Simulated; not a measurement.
# Au(100) / 5.5 Å vacuum / Ag(100): current against voltage, part 2 of 2

Wanted: I(V), the biased transmission and the potential profile of Au(100) / 5.5 Å vacuum / Ag(100).

unnamed code; plane-wave DFT, PBE, PAW files; density and current solved under bias between two reservoirs (Landauer), atoms on ideal sites; PAW set soft_1 (the session's first sound run).

So far. Step 2 (The bias sweep): The biased cycles converged, and the potential of a lead differs from one period to the next by at most 201 meV, more than the few hundredths of an eV wanted.

## (4) The same junction, with changed settings: output.current_voltage.fermi_cutoff = 24

A repeat with a changed input, to see how far the result depends on it.

This step: plane-wave DFT, PBE, PAW files; density and current solved under bias between two reservoirs (Landauer), atoms on ideal sites; changed: output.current_voltage.fermi_cutoff = 24; PAW set soft_1.

Input file input.yaml:

```yaml
crystal:
  lattice:
    - [2.8837582304, 0.0, 0.0]
    - [0.0, 2.8837582304, 0.0]
    - [0.0, 0.0, 64.4921808742]
  atoms:
    - { symbol: Au, position: [0.0, 0.0, 0.1085402898] }
    - { symbol: Au, position: [0.5, 0.5, 0.1401584638] }
    - { symbol: Au, position: [0.0, 0.0, 0.1717766379] }
    - { symbol: Au, position: [0.5, 0.5, 0.2033948119] }
    - { symbol: Au, position: [0.0, 0.0, 0.235012986] }
    - { symbol: Au, position: [0.5, 0.5, 0.26663116] }
    - { symbol: Au, position: [0.0, 0.0, 0.2982493341] }
    - { symbol: Au, position: [0.5, 0.5, 0.3298675081] }
    - { symbol: Au, position: [0.0, 0.0, 0.3614856822] }
    - { symbol: Au, position: [0.5, 0.5, 0.3931038563] }
    - { symbol: Au, position: [0.0, 0.0, 0.4247220303] }
    - { symbol: Au, position: [0.5, 0.5, 0.4563402044] }
    - { symbol: Ag, position: [0.5, 0.5, 0.5416218606] }
    - { symbol: Ag, position: [0.0, 0.0, 0.5734253015] }
    - { symbol: Ag, position: [0.5, 0.5, 0.6052287424] }
    - { symbol: Ag, position: [0.0, 0.0, 0.6370321832] }
    - { symbol: Ag, position: [0.5, 0.5, 0.6688356241] }
    - { symbol: Ag, position: [0.0, 0.0, 0.700639065] }
    - { symbol: Ag, position: [0.5, 0.5, 0.7324425059] }
    - { symbol: Ag, position: [0.0, 0.0, 0.7642459467] }
    - { symbol: Ag, position: [0.5, 0.5, 0.7960493876] }
    - { symbol: Ag, position: [0.0, 0.0, 0.8278528285] }
    - { symbol: Ag, position: [0.5, 0.5, 0.8596562694] }
    - { symbol: Ag, position: [0.0, 0.0, 0.8914597102] }
kpoints:
  mp_grid: { grid: [7, 7, 1] }
hamiltonian:
  xc: pbe
  pseudopotentials: { kind: paw, paw: { folder: soft_1 } }
scf:
  occupations: { method: fermi_dirac, width: 0.1 }
  max_iter: 80
output:
  current_voltage:
    leads: [[5, 7], [17, 19]]
    bias: [0.8, -0.8, 1.6, -1.6]
    kmesh: [14, 14]
    de: 0.036
    electrode_ends: [11, 12]
    fermi_cutoff: 24
  write_potential: true
  write_density: true
  volumetric_format: npy
```

On the command line:

```bash
$ dft run input.yaml --threads 4 --pin off --max-ram 15360MiB --backend cpu --events-out ev --progress --plain --runs-dir out
```

Numbers of over 12 decimals in the logs are rounded to 6 here.

Output:

```text
[...]
Crystal: 24 atoms, lattice volume = 536.321 Å³
Basis set: ecut = 420 eV, 10459 PW (Γ)
Bands: 274, of which v1, the nominal top of the filled ones, is band 228 counted from 1 (227 counted from 0)
Symmetry: 8 space group operations
[...]
k-points: 10 of 49
[...]
SCF iter   1: F=—  HF=-248906.157910 eV  |F-HF|=—  |Δ(HF+E_count)|=         —  Δρ=5.94e-2  dr2=7.87e1  ethr=3.10e-3  ⟨swp⟩=5.6  Hψ=9539  notcnv=0  defer=130
[...]
SCF iter  11: F=-248900.207103 eV  HF=-248900.207103 eV  |F-HF|=3.99e-9  |Δ(HF+E_count)|=   1.52e-8  Δρ=7.43e-7  dr2=5.85e-9  ethr=2.19e-11  ⟨swp⟩=12.5  Hψ=12345  notcnv=0
SCF 1 converged in 11 iterations: F = -248900.207103 eV  dr2 = 5.85e-9
[...]
bias +0 V, iteration  1: dr2 1.14e-1 eV, mean Fermi level 13.2974 eV
bias +0 V, iteration  2: dr2 7.45e-3 eV, mean Fermi level 13.2923 eV
bias +0 V, iteration  3: dr2 9.36e-4 eV, mean Fermi level 13.2951 eV
bias +0 V, iteration  4: dr2 1.43e-4 eV, mean Fermi level 13.2956 eV
bias +0 V, iteration  5: dr2 8.23e-6 eV, mean Fermi level 13.2959 eV
bias +0 V, iteration  6: dr2 5.28e-7 eV, mean Fermi level 13.2960 eV
bias +0 V, iteration  7: dr2 4.65e-8 eV, mean Fermi level 13.2961 eV
bias +0.8 V, iteration  1: dr2 8.97e1 eV, mean Fermi level 13.2970 eV
bias +0.8 V, iteration  2: dr2 2.21e1 eV, mean Fermi level 13.2923 eV
bias +0.8 V, iteration  3: dr2 2.34e-2 eV, mean Fermi level 13.2995 eV
bias +0.8 V, iteration  4: dr2 1.00e-2 eV, mean Fermi level 13.2982 eV
bias +0.8 V, iteration  5: dr2 5.33e-4 eV, mean Fermi level 13.2971 eV
bias +0.8 V, iteration  6: dr2 7.87e-5 eV, mean Fermi level 13.2975 eV
bias +0.8 V, iteration  7: dr2 1.93e-6 eV, mean Fermi level 13.2976 eV
bias +0.8 V, iteration  8: dr2 2.87e-7 eV, mean Fermi level 13.2975 eV
bias +0.8 V, iteration  9: dr2 3.21e-8 eV, mean Fermi level 13.2976 eV
bias -0.8 V, iteration  1: dr2 4.78e-4 eV, mean Fermi level 13.2934 eV
bias -0.8 V, iteration  2: dr2 3.60e-5 eV, mean Fermi level 13.2932 eV
bias -0.8 V, iteration  3: dr2 4.51e-6 eV, mean Fermi level 13.2934 eV
bias -0.8 V, iteration  4: dr2 1.63e-7 eV, mean Fermi level 13.2934 eV
bias -0.8 V, iteration  5: dr2 3.37e-8 eV, mean Fermi level 13.2934 eV
bias +1.6 V, iteration  1: dr2 1.85e-2 eV, mean Fermi level 13.2976 eV
bias +1.6 V, iteration  2: dr2 3.61e-3 eV, mean Fermi level 13.2973 eV
bias +1.6 V, iteration  3: dr2 9.25e-5 eV, mean Fermi level 13.2971 eV
bias +1.6 V, iteration  4: dr2 7.89e-6 eV, mean Fermi level 13.2974 eV
bias +1.6 V, iteration  5: dr2 1.02e-6 eV, mean Fermi level 13.2972 eV
bias +1.6 V, iteration  6: dr2 1.10e-7 eV, mean Fermi level 13.2972 eV
bias +1.6 V, iteration  7: dr2 1.39e-8 eV, mean Fermi level 13.2972 eV
bias -1.6 V, iteration  1: dr2 2.42e-2 eV, mean Fermi level 13.2899 eV
bias -1.6 V, iteration  2: dr2 4.55e-3 eV, mean Fermi level 13.2888 eV
bias -1.6 V, iteration  3: dr2 6.29e-5 eV, mean Fermi level 13.2886 eV
bias -1.6 V, iteration  4: dr2 1.50e-5 eV, mean Fermi level 13.2888 eV
bias -1.6 V, iteration  5: dr2 1.20e-6 eV, mean Fermi level 13.2887 eV
bias -1.6 V, iteration  6: dr2 1.28e-7 eV, mean Fermi level 13.2887 eV
bias -1.6 V, iteration  7: dr2 3.41e-8 eV, mean Fermi level 13.2887 eV
transmission: 123 of 1224 steps passed
transmission: 250 of 1224 steps passed
[...]
transmission: 1260 of 1260 steps passed
[...]
SCF converged after 11 iterations
Free energy (F): -248900.207103 eV
[...]
Internal energy: -248900.013446 eV  (E = F + TS)
E sigma→0 (E₀):  -248900.110275 eV
Entropy (-TS):   -0.193657 eV (-8.069 meV/atom)
Fermi energy:    13.281234 eV
[...]
--- Band table (eV; the first three rows and the last of 10) ---
  k-point 0: bands = [... 224 lower, 11.2439, 11.3482, 11.3482, 11.5305, 11.5326, 11.5375, 11.5906, 11.5906, ... 42 higher]
  k-point 1: bands = [... 224 lower, 11.2730, 11.3378, 11.4229, 11.4261, 11.4868, 11.5428, 11.6255, 11.6315, ... 42 higher]
  k-point 2: bands = [... 224 lower, 11.3547, 11.4015, 11.5196, 11.5288, 11.7281, 11.8160, 12.6703, 12.7268, ... 42 higher]
  k-point 9: bands = [... 224 lower, 15.4557, 15.5716, 15.9660, 15.9872, 15.9925, 16.1657, 16.5212, 16.5800, ... 42 higher]
--- Current–voltage curve ---
[...]
electrodes : end at 29.43 and 34.93 Å
  density    : 293 bands, filled at a thermal energy of 1.000e-1 eV; current at 300 K
[...]
-0.8    -1.1072e-6          -1.1111e-6           -1.1073e-6      7.7298e-12     -0.784          -1.27e-2          190.5   5
[...]
-1.6    -2.1833e-6          -2.0118e-6           -2.1834e-6      4.5317e-11     -1.565          -2.46e-2          201.0   7
  At 0 V the conductance is 1.3930e-6 S, 1.6750e13 S/m².
```

The job ended after 17 min (4 threads of Arm Neoverse V1, shared host; peak memory 3.6 GiB).

Cell area 8.316 Å². Table of current through one cell, I by bias:

```csv
bias (V),"current through one cell, I (μA)"
-1.60,-2.18
-0.80,-1.11
0.00,0
0.80,1.18
1.60,2.64
```

Curves for up to five of the biases; the window between the two Fermi levels is ±V/2. Table of transmission per spin, zone mean by energy, zero at the mean Fermi level; read off at these points:

```csv
energy (eV),0 V,0.8 V,-0.8 V,1.6 V,-1.6 V
-1.4,-,-,-,0.0105,0.00595
-1.2,-,-,-,0.0156,0.00671
-1.0,-,0.00960,0.00805,0.0115,0.00744
-0.8,-,0.0105,0.00906,0.0123,0.00876
-0.6,0.0112,0.0118,0.0107,0.0131,0.0102
-0.4,0.0128,0.0136,0.0125,0.0145,0.0119
-0.2,0.0152,0.0157,0.0148,0.0165,0.0142
0.0,0.0180,0.0184,0.0174,0.0193,0.0168
0.2,0.0211,0.0219,0.0208,0.0226,0.0194
0.4,0.0254,0.0262,0.0250,0.0268,0.0232
0.6,0.0307,0.0314,0.0285,0.0331,0.0279
0.8,-,0.0382,0.0347,0.0389,0.0284
1.0,-,0.0487,0.0427,0.0379,0.0348
1.2,-,-,-,0.0458,0.0333
1.4,-,-,-,0.0452,0.0409
```

The open channels of the leads at 0 V, zone mean by energy, zero at the Fermi level:

```csv
energy (eV),channels left,channels right
-0.648,0.821,0.801
-0.576,0.862,0.821
-0.540,0.862,0.781
-0.468,0.862,0.883
-0.396,0.842,0.883
-0.324,0.913,0.923
-0.288,0.883,0.923
-0.216,0.862,0.923
-0.144,0.903,0.883
-0.108,0.903,0.883
-0.036,0.903,0.883
0.000,0.944,0.923
0.036,0.944,0.923
0.108,0.944,0.923
0.144,0.944,0.923
0.216,0.944,0.923
0.288,0.985,0.923
0.324,0.985,0.923
0.396,0.985,0.985
0.468,0.985,0.985
0.540,1.03,0.985
0.576,1.03,0.985
0.648,1.03,0.944
```

Hartree potential energy less that at 0 V, planar mean against z:

```csv
z (Å),0.8 V (eV),-0.8 V (eV),1.6 V (eV),-1.6 V (eV)
2.5,0.178,-0.186,0.353,-0.372
5.0,0.355,-0.360,0.708,-0.725
7.5,0.399,-0.399,0.796,-0.800
10.0,0.401,-0.401,0.799,-0.803
12.5,0.400,-0.403,0.797,-0.808
15.0,0.399,-0.401,0.794,-0.804
17.5,0.396,-0.395,0.787,-0.791
20.0,0.394,-0.393,0.784,-0.787
22.5,0.394,-0.393,0.784,-0.785
25.0,0.395,-0.395,0.785,-0.787
27.5,0.390,-0.391,0.776,-0.773
30.0,0.389,-0.388,0.773,-0.762
32.5,-0.0762,0.0959,-0.114,0.210
35.0,-0.390,0.390,-0.772,0.776
37.5,-0.390,0.389,-0.770,0.775
40.0,-0.391,0.391,-0.774,0.779
42.5,-0.388,0.391,-0.772,0.779
45.0,-0.389,0.391,-0.778,0.778
47.5,-0.392,0.394,-0.785,0.785
50.0,-0.397,0.396,-0.795,0.789
52.5,-0.399,0.397,-0.801,0.792
55.0,-0.399,0.398,-0.799,0.793
57.5,-0.398,0.399,-0.800,0.795
60.0,-0.328,0.328,-0.664,0.654
62.5,-0.149,0.146,-0.307,0.292
```

The conductance at 0 V is unchanged within 0.05 %.

## (5) Outcome

```json
{"conductance at 0 V": "1.7e13 S/m²", "current density at -1.6 V": "-2.63e13 A/m²", "current density at -0.8 V": "-1.33e13 A/m²", "current density at 0.8 V": "1.42e13 A/m²", "current density at 1.6 V": "3.17e13 A/m²", "voltage drop at 1.6 V": "1.56 V"}
```

The junction passes 3.2e13 A/m² at 1.6 V and has a conductance of 1.7e13 S/m² at 0 V. With 0.018 G0 per surface cell the junction is in the tunnelling regime. 97.4 % of the bias falls between the cuts in the two leads at 1.6 V, the rest at the reservoirs. From 0.8 to 1.6 V in size, I/V changes by a factor of 1.1 on the positive branch (near linear) and 0.99 on the negative one (near linear). At ±1.6 V the current is 1.2 times larger when the lower lead has the higher Fermi level, and the half mesh gives the same sense (1.3). The leads' potential fails to repeat by up to 201 meV, more than the few hundredths of an eV wanted. On every other k-point the current differs by up to 7.9 % (at -1.6 V), a sign, though no proof, that the mesh serves. Spin-orbit coupling is left out, which matters for Au.

[Logs are printed without paths, hosts, clocks, repeated set-up lines and the standing remarks that a program may print on its own settings, such as how far it seeks lower states.]

[Hosts, paths, dates, database ids (printed as entryN), source tags and the programs' standing remarks are cut or masked in the printed files.]
